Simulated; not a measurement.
# Simulated STM of Rh(110)-(1x2)-O, top site, part 2 of 2

What would an STM show on Rh(110)-(1x2)-O, top site at several biases?

Plane-wave DFT, PBE-D3(BJ), built-in PAW (the session's first sound run).

So far, work function, upper face (eV): step 2 (relaxation) 6.25; step 3 (images and spectra) 6.25.

### 4. Another functional: hamiltonian.xc = "rpbe"

This step: plane-wave DFT, RPBE, built-in PAW; Tersoff-Hamann images, but for the change named below.

The geometry is kept and the functional is RPBE; other changes against the main runs: but for the change named below files and no dispersion term, which doesn't act on the electrons.

The input, input.yaml:

```yaml
crystal:
  lattice:
    - [7.6, 0.0, 0.0]
    - [0.0, 2.6870057685, 0.0]
    - [0.0, 0.0, 24.4952036547]
  atoms:
    - { symbol: Rh, position: [0.0, 0.0, 0.3470067087] }
    - { symbol: Rh, position: [0.5, 0.0, 0.3470067087] }
    - { symbol: Rh, position: [0.25, 0.5, 0.4018542986] }
    - { symbol: Rh, position: [0.75, 0.5, 0.4018542986] }
    - { symbol: Rh, position: [0.0, 0.0, 0.4547721294] }
    - { symbol: Rh, position: [0.5, 0.0, 0.455855535] }
    - { symbol: Rh, position: [0.2433544947, 0.5, 0.5140803036] }
    - { symbol: Rh, position: [0.7566455053, 0.5, 0.5140803036] }
    - { symbol: Rh, position: [0.0, 0.0, 0.5676082604] }
    - { symbol: Rh, position: [0.5, 0.0, 0.5611071455] }
    - { symbol: O, position: [0.0, 0.0, 0.637698559] }
kpoints:
  mp_grid: { grid: [8, 22, 1] }
hamiltonian:
  xc: rpbe
scf:
  occupations: { method: fermi_dirac, width: 0.05 }
  convergence: { dr2_threshold: 1.0e-09 }
  n_extra_bands: 23
efield:
  axis: 3
  dipole_correction: true
  ramp_position: 0.97
  ramp_width: 0.06
output:
  band_densities: [{ e_range: [-0.7, 0] }, { e_range: [0, 0.7] }]
  write_potential: true
  write_density: true
  volumetric_format: npy
```

Command:

```bash
$ dft run input.yaml --threads 4 --pin off --max-ram 6144MiB --backend cpu --events-out ev --progress --plain --runs-dir out
```

Wall time 1.7 min (4 threads of AMD EPYC 7B13 (Zen 3), shared host); peak memory 3.7 GiB.

Numbers from this step:

| Property | Result |
| --- | --- |
| energy at zero smearing | -64665.8042 eV |
| work function, upper face | 6.103 eV |
| work function, lower face | 4.461 eV |
| dipole along the normal | -0.1852 e·Å |
| decay constant at -0.7 V | 1.451 Å⁻¹ |
| decay constant at +0.7 V | 1.384 Å⁻¹ |
| step between the vacuum levels | 1.641 eV |

Tip height over the top atom over a1 and a2. Constant current at the density 6.819e-07 e/Å^3, sample bias -0.7 V.

Values in Å, 12 rows by 16 columns, each cell a mean:
```
3.74 3.70 3.63 3.50 3.35 3.22 3.14 3.12 3.12 3.12 3.16 3.26 3.41 3.56 3.66 3.72
3.74 3.71 3.63 3.50 3.35 3.22 3.14 3.12 3.12 3.12 3.16 3.26 3.41 3.56 3.67 3.73
3.75 3.72 3.64 3.50 3.35 3.21 3.14 3.12 3.12 3.12 3.16 3.26 3.41 3.57 3.67 3.74
3.76 3.72 3.64 3.50 3.35 3.21 3.14 3.12 3.12 3.12 3.16 3.26 3.41 3.57 3.68 3.74
3.76 3.73 3.65 3.51 3.35 3.21 3.13 3.12 3.11 3.12 3.16 3.26 3.41 3.57 3.68 3.75
3.77 3.73 3.65 3.51 3.35 3.21 3.13 3.12 3.11 3.12 3.16 3.26 3.41 3.58 3.68 3.75
3.76 3.73 3.65 3.51 3.35 3.21 3.13 3.12 3.11 3.12 3.16 3.26 3.41 3.57 3.68 3.75
3.76 3.72 3.64 3.51 3.35 3.21 3.14 3.12 3.11 3.12 3.16 3.26 3.41 3.57 3.68 3.74
3.75 3.72 3.64 3.50 3.35 3.21 3.14 3.12 3.12 3.12 3.16 3.26 3.41 3.57 3.67 3.74
3.75 3.71 3.63 3.50 3.35 3.22 3.14 3.12 3.12 3.12 3.16 3.26 3.41 3.56 3.67 3.73
3.74 3.71 3.63 3.50 3.35 3.22 3.14 3.12 3.12 3.12 3.16 3.26 3.41 3.56 3.66 3.72
3.74 3.70 3.63 3.49 3.34 3.22 3.14 3.12 3.12 3.12 3.16 3.26 3.41 3.56 3.66 3.72
```
Columns: a1 from 0 to 0.963; rows upwards: a2 from 0 to 0.944.

Tip height over the top atom over a1 and a2. Constant current at the density 1.229e-06 e/Å^3, sample bias +0.7 V.

Values in Å, 12 rows by 16 columns, each cell a mean:
```
3.73 3.70 3.64 3.52 3.38 3.26 3.20 3.20 3.20 3.19 3.22 3.31 3.44 3.58 3.67 3.72
3.73 3.70 3.64 3.52 3.38 3.26 3.20 3.19 3.20 3.19 3.22 3.30 3.44 3.58 3.67 3.72
3.73 3.70 3.63 3.51 3.37 3.25 3.19 3.19 3.19 3.19 3.21 3.29 3.43 3.57 3.67 3.72
3.74 3.70 3.63 3.51 3.37 3.25 3.19 3.19 3.19 3.18 3.20 3.29 3.42 3.57 3.66 3.72
3.74 3.70 3.63 3.50 3.36 3.24 3.18 3.18 3.19 3.18 3.20 3.28 3.42 3.56 3.66 3.72
3.74 3.70 3.63 3.50 3.36 3.24 3.18 3.18 3.18 3.18 3.20 3.28 3.41 3.56 3.66 3.72
3.74 3.70 3.63 3.50 3.36 3.24 3.18 3.18 3.19 3.18 3.20 3.28 3.42 3.56 3.66 3.72
3.74 3.70 3.63 3.51 3.36 3.24 3.19 3.19 3.19 3.18 3.20 3.28 3.42 3.57 3.66 3.72
3.73 3.70 3.63 3.51 3.37 3.25 3.19 3.19 3.19 3.19 3.21 3.29 3.43 3.57 3.67 3.72
3.73 3.70 3.64 3.52 3.38 3.26 3.20 3.19 3.19 3.19 3.21 3.30 3.43 3.57 3.67 3.72
3.73 3.70 3.64 3.52 3.38 3.26 3.20 3.20 3.20 3.19 3.22 3.31 3.44 3.58 3.67 3.72
3.73 3.70 3.64 3.52 3.39 3.27 3.20 3.20 3.20 3.20 3.22 3.31 3.44 3.58 3.67 3.72
```
Columns: a1 from 0 to 0.963; rows upwards: a2 from 0 to 0.944.

The work function comes to 6.10 eV, -0.14 eV from the first level.

### 5. Another functional: hamiltonian.xc = "r2scan"

This step: plane-wave DFT, r2SCAN, built-in PAW; Tersoff-Hamann images, but for the change named below.

The geometry is kept and the functional is r2SCAN; other changes against the main runs: but for the change named below files, cutoff 420 → 500 and no dispersion term, which doesn't act on the electrons.

Changes to input.yaml since step 4:

```diff
@@ -20,3 +20,3 @@
 hamiltonian:
-  xc: rpbe
+  xc: r2scan
 scf:
```

The job ended after 3.9 min (4 threads; peak memory 5.2 GiB).

This step gave:

* energy at zero smearing: -64712.6936 eV
* work function, upper face: 6.388 eV
* work function, lower face: 4.619 eV
* dipole along the normal: -0.1996 e·Å
* decay constant at -0.7 V: 1.494 Å⁻¹
* decay constant at +0.7 V: 1.427 Å⁻¹
* step between the vacuum levels: 1.769 eV

Tip height over the top atom over a1 and a2. Constant current at the density 4.049e-07 e/Å^3, sample bias -0.7 V.

Ten even steps from '_' (3.12 Å) to '@' (3.77 Å):
```
@@@@@@%%##**++==--::..__________________..::--==++**##%%@@@@
@@@@@@%%##**++==--::..__________________..::--==++**##%%@@@@
@@@@@@%%##**++==--::..__________________..::--==++**##%%@@@@
@@@@@@%%##**++==--::..__________________..::--==++**##%%@@@@
@@@@@@%%####++==--::..__________________..::--==++####%%@@@@
@@@@@@%%%%##++==--::..__________________..::--==++##%%%%@@@@
@@@@@@%%%%##++==--::..__________________..::--==++##%%%%@@@@
@@@@@@%%%%##**==--::..__________________..::--==**##%%%%@@@@
@@@@@@%%%%##**==--::..__________________..::--==**##%%%%@@@@
@@@@@@@@%%##**==--::..__________________..::--==**##%%@@@@@@
@@@@@@%%%%##**==--::..__________________..::--==**##%%%%@@@@
@@@@@@%%%%##**==--::..__________________..::--==**##%%%%@@@@
@@@@@@%%%%##++==--::..__________________..::--==++##%%%%@@@@
@@@@@@%%%%##++==--::..__________________..::--==++##%%%%@@@@
@@@@@@%%####++==--::..__________________..::--==++####%%@@@@
@@@@@@%%##**++==--::..__________________..::--==++**##%%@@@@
@@@@@@%%##**++==--::..__________________..::--==++**##%%@@@@
@@@@@@%%##**++==--::..__________________..::--==++**##%%@@@@
@@@@@@%%##**++==--::..__________________..::--==++**##%%@@@@
@@@@@@%%##**++==--::..__________________..::--==++**##%%@@@@
```
Columns: a1 from 0 to 0.967; rows upwards: a2 from 0 to 0.95.

Tip height over the top atom over a1 and a2. Constant current at the density 7.296e-07 e/Å^3, sample bias +0.7 V.

Ten even steps from '_' (3.16 Å) to '@' (3.75 Å):
```
@@@@@@%%%%##**++--::..__________________..::--++**##%%%%@@@@
@@@@@@%%%%##**==--::..__________________..::--==**##%%%%@@@@
@@@@@@%%%%##**==--::..__________________..::--==**##%%%%@@@@
@@@@@@%%%%##**==--::..__________________..::--==**##%%%%@@@@
@@@@@@%%%%##**==--::..__________________..::--==**##%%%%@@@@
@@@@@@%%%%##**==--::______________________::--==**##%%%%@@@@
@@@@@@%%%%##**==--..______________________..--==**##%%%%@@@@
@@@@@@%%%%##**==--..______________________..--==**##%%%%@@@@
@@@@@@%%%%##++==--..______________________..--==++##%%%%@@@@
@@@@@@%%%%##++==--..______________________..--==++##%%%%@@@@
@@@@@@%%%%##++==--..______________________..--==++##%%%%@@@@
@@@@@@%%%%##**==--..______________________..--==**##%%%%@@@@
@@@@@@%%%%##**==--..______________________..--==**##%%%%@@@@
@@@@@@%%%%##**==--::______________________::--==**##%%%%@@@@
@@@@@@%%%%##**==--::..__________________..::--==**##%%%%@@@@
@@@@@@%%%%##**==--::..__________________..::--==**##%%%%@@@@
@@@@@@%%%%##**==--::..__________________..::--==**##%%%%@@@@
@@@@@@%%%%##**==--::..__________________..::--==**##%%%%@@@@
@@@@@@%%%%##**++--::..__________________..::--++**##%%%%@@@@
@@@@@@%%%%##**++--::..__________________..::--++**##%%%%@@@@
```
Columns: a1 from 0 to 0.967; rows upwards: a2 from 0 to 0.95.

The work function comes to 6.39 eV, +0.14 eV from the first level.

### 6. A changed input

This step: plane-wave DFT, PBE-D3(BJ), built-in PAW; Tersoff-Hamann images.

A run with a changed input: it repeats the earlier run that gave the images with kpoints.mp_grid.grid from [8, 22, 1] to [2, 6, 1]; its output block differs too.

Changes to input.yaml since step 5:

```diff
@@ -18,5 +18,6 @@
 kpoints:
-  mp_grid: { grid: [8, 22, 1] }
+  mp_grid: { grid: [2, 6, 1] }
 hamiltonian:
-  xc: r2scan
+  xc: pbe
+  dispersion: d3bj
 scf:
```

Elapsed: 12 s, on 4 threads; peak memory 1.5 GiB; 46 s of CPU time.

```tsv
quantity	this run	earlier run	difference
work function, upper face (eV)	6.256	6.246	0.0092
work function, lower face (eV)	4.670	4.642	0.028
dipole along the normal (e·Å)	-0.1789	-0.1811	0.0021
decay constant at -0.7 V (Å⁻¹)	1.467	1.466	0.0014
corrugation at -0.7 V, setpoint from 3.5 Å (Å)	0.6175	0.6615	-0.044
decay constant at +0.7 V (Å⁻¹)	1.405	1.402	0.0032
corrugation at +0.7 V, setpoint from 3.5 Å (Å)	0.6653	0.5596	0.11
```

What moves beyond 0.01 in its unit (for the dipole 0.5 % and 5e-5 e·Å, for corrugations under 0.1 Å a tenth of their size): corrugation at +0.7 V, setpoint from 3.5 Å (+0.106 Å), corrugation at -0.7 V, setpoint from 3.5 Å (-0.044 Å), work function, lower face (+0.0281 eV) and dipole along the normal (+0.00214 e·Å).

The change shows in the results, which are not taken further.

### 7. The same run with other settings

Another changed input: it repeats the earlier run that gave the images with scf.occupations.width from 0.05 removed, scf.occupations.method from fermi_dirac to tetrahedron_uncorrected and scf.convergence.dr2_threshold from 1e-09 to 1e-11; its output block differs too.

Changes to input.yaml since step 6:

```diff
@@ -18,3 +18,3 @@
 kpoints:
-  mp_grid: { grid: [2, 6, 1] }
+  mp_grid: { grid: [8, 22, 1] }
 hamiltonian:
@@ -23,4 +23,4 @@
 scf:
-  occupations: { method: fermi_dirac, width: 0.05 }
-  convergence: { dr2_threshold: 1.0e-09 }
+  occupations: { method: tetrahedron_uncorrected }
+  convergence: { dr2_threshold: 1.0e-11 }
   n_extra_bands: 23
```

Elapsed: 4.1 min, on 4 threads; peak memory 3.7 GiB; 16 min of CPU time.

Numbers from this step:

| Property | Result |
| --- | --- |
| work function, upper face | 6.251 eV |
| work function, lower face | 4.636 eV |
| dipole along the normal | -0.1823 e·Å |
| decay constant at -0.7 V | 1.465 Å⁻¹ |
| decay constant at +0.7 V | 1.402 Å⁻¹ |
| step between the vacuum levels | 1.615 eV |

Tip height over the top atom over a1 and a2. Constant current at the density 5.924e-07 e/Å^3, sample bias -0.7 V.

Ten even steps from '_' (3.11 Å) to '@' (3.77 Å):
```
@@@@@@%%##**++--::..________________..::--++**##%%@@@@
@@@@@@%%##**++--::..________________..::--++**##%%@@@@
@@@@@@%%##**++--::..________________..::--++**##%%@@@@
@@@@@@%%##**++--::..________________..::--++**##%%@@@@
@@@@@@%%##**++--::..________________..::--++**##%%@@@@
@@@@@@%%##**++--::..________________..::--++**##%%@@@@
@@@@@@%%##**++--::..________________..::--++**##%%@@@@
@@@@@@%%##**++--::..________________..::--++**##%%@@@@
@@@@@@%%##**++--::..________________..::--++**##%%@@@@
@@@@@@%%##**++--::..________________..::--++**##%%@@@@
@@@@@@%%##**++--::..________________..::--++**##%%@@@@
@@@@@@%%##**++--::..________________..::--++**##%%@@@@
@@@@@@%%##**++--::..________________..::--++**##%%@@@@
@@@@@@%%##**++--::..________________..::--++**##%%@@@@
@@@@@@%%##**++--::..________________..::--++**##%%@@@@
@@@@@@%%##**++--::..________________..::--++**##%%@@@@
@@@@@@%%##**++--::..________________..::--++**##%%@@@@
@@@@@@%%##**++--::..________________..::--++**##%%@@@@
```
Columns: a1 from 0 to 0.963; rows upwards: a2 from 0 to 0.944.

Tip height over the top atom over a1 and a2. Constant current at the density 1.034e-06 e/Å^3, sample bias +0.7 V.

Ten even steps from '_' (3.18 Å) to '@' (3.74 Å):
```
@@@@@@%%##**++--::..________________..::--++**##%%@@@@
@@@@@@%%##**++--::..________________..::--++**##%%@@@@
@@@@@@%%##**++--::..________________..::--++**##%%@@@@
@@@@@@%%##**++--::____________________::--++**##%%@@@@
@@@@@@%%##**++--::____________________::--++**##%%@@@@
@@@@@@%%##**++--..____________________..--++**##%%@@@@
@@@@@@%%##**==--..____________________..--==**##%%@@@@
@@@@@@%%##**==--..____________________..--==**##%%@@@@
@@@@@@%%##**==--..____________________..--==**##%%@@@@
@@@@@@%%##**==--..____________________..--==**##%%@@@@
@@@@@@%%##**==--..____________________..--==**##%%@@@@
@@@@@@%%##**++--..____________________..--++**##%%@@@@
@@@@@@%%##**++--::____________________::--++**##%%@@@@
@@@@@@%%##**++--::____________________::--++**##%%@@@@
@@@@@@%%##**++--::..________________..::--++**##%%@@@@
@@@@@@%%##**++--::..________________..::--++**##%%@@@@
@@@@@@%%##**++--::..________________..::--++**##%%@@@@
@@@@@@%%##**++--::..________________..::--++**##%%@@@@
```
Columns: a1 from 0 to 0.963; rows upwards: a2 from 0 to 0.944.

```tsv
quantity	this run	earlier run	difference
work function, upper face (eV)	6.251	6.246	0.0049
work function, lower face (eV)	4.636	4.642	-0.0059
dipole along the normal (e·Å)	-0.1823	-0.1811	-0.0012
decay constant at -0.7 V (Å⁻¹)	1.465	1.466	-5.0e-4
corrugation at -0.7 V, setpoint from 3.5 Å (Å)	0.6632	0.6615	0.0017
decay constant at +0.7 V (Å⁻¹)	1.402	1.402	-1.9e-6
corrugation at +0.7 V, setpoint from 3.5 Å (Å)	0.5565	0.5596	-0.0031
```

What moves beyond 0.01 in its unit (for the dipole 0.5 % and 5e-5 e·Å, for corrugations under 0.1 Å a tenth of their size): dipole along the normal (-0.00122 e·Å).

### 8. Outcome

| Item | Value |
| --- | --- |
| work function | 6.25 eV |
| filled states, sample bias -0.2 V, setpoint the mean density at 3.5 Å | corrugation 0.66 Å, highest 1.3 Å off the nearest upper atom (O) |
| filled states, sample bias -0.7 V, setpoint the mean density at 3.5 Å | corrugation 0.66 Å, highest 1.3 Å off the nearest upper atom (O) |
| filled states, sample bias -1.5 V, setpoint the mean density at 3.5 Å | corrugation 0.62 Å, highest 1.3 Å off the nearest upper atom (O) |
| empty states, sample bias +0.2 V, setpoint the mean density at 3.5 Å | corrugation 0.68 Å, highest 1.3 Å off the nearest upper atom (O) |
| empty states, sample bias +0.7 V, setpoint the mean density at 3.5 Å | corrugation 0.56 Å, highest 1.3 Å off the nearest upper atom (O) |
| empty states, sample bias +1.5 V, setpoint the mean density at 3.5 Å | corrugation 0.46 Å, highest over O |

The bright spots lie over a site between the upper atoms in the filled states and over a site between the upper atoms or, by bias and height, over O in the empty states, with corrugations from 0.46 to 0.68 Å. Between 3 and 5 Å the density falls as exp(−2κz) with κ from 1.32 to 1.48 Å⁻¹, so the current drops by a factor of 14 to 19 per ångström. The Tersoff-Hamann model takes an s-wave tip and leaves out forces between tip and sample. The in-plane cell was held at the value typed in, not relaxed. Spin-orbit coupling is left out, which matters for the bands of elements this heavy.

[Logs are printed without paths, hosts, clocks, repeated set-up lines and the standing remarks that a program may print on its own settings, such as how far it seeks lower states.]

[Hosts, paths, dates, database ids (printed as entryN), source tags and the programs' standing remarks are cut or masked in the printed files.]
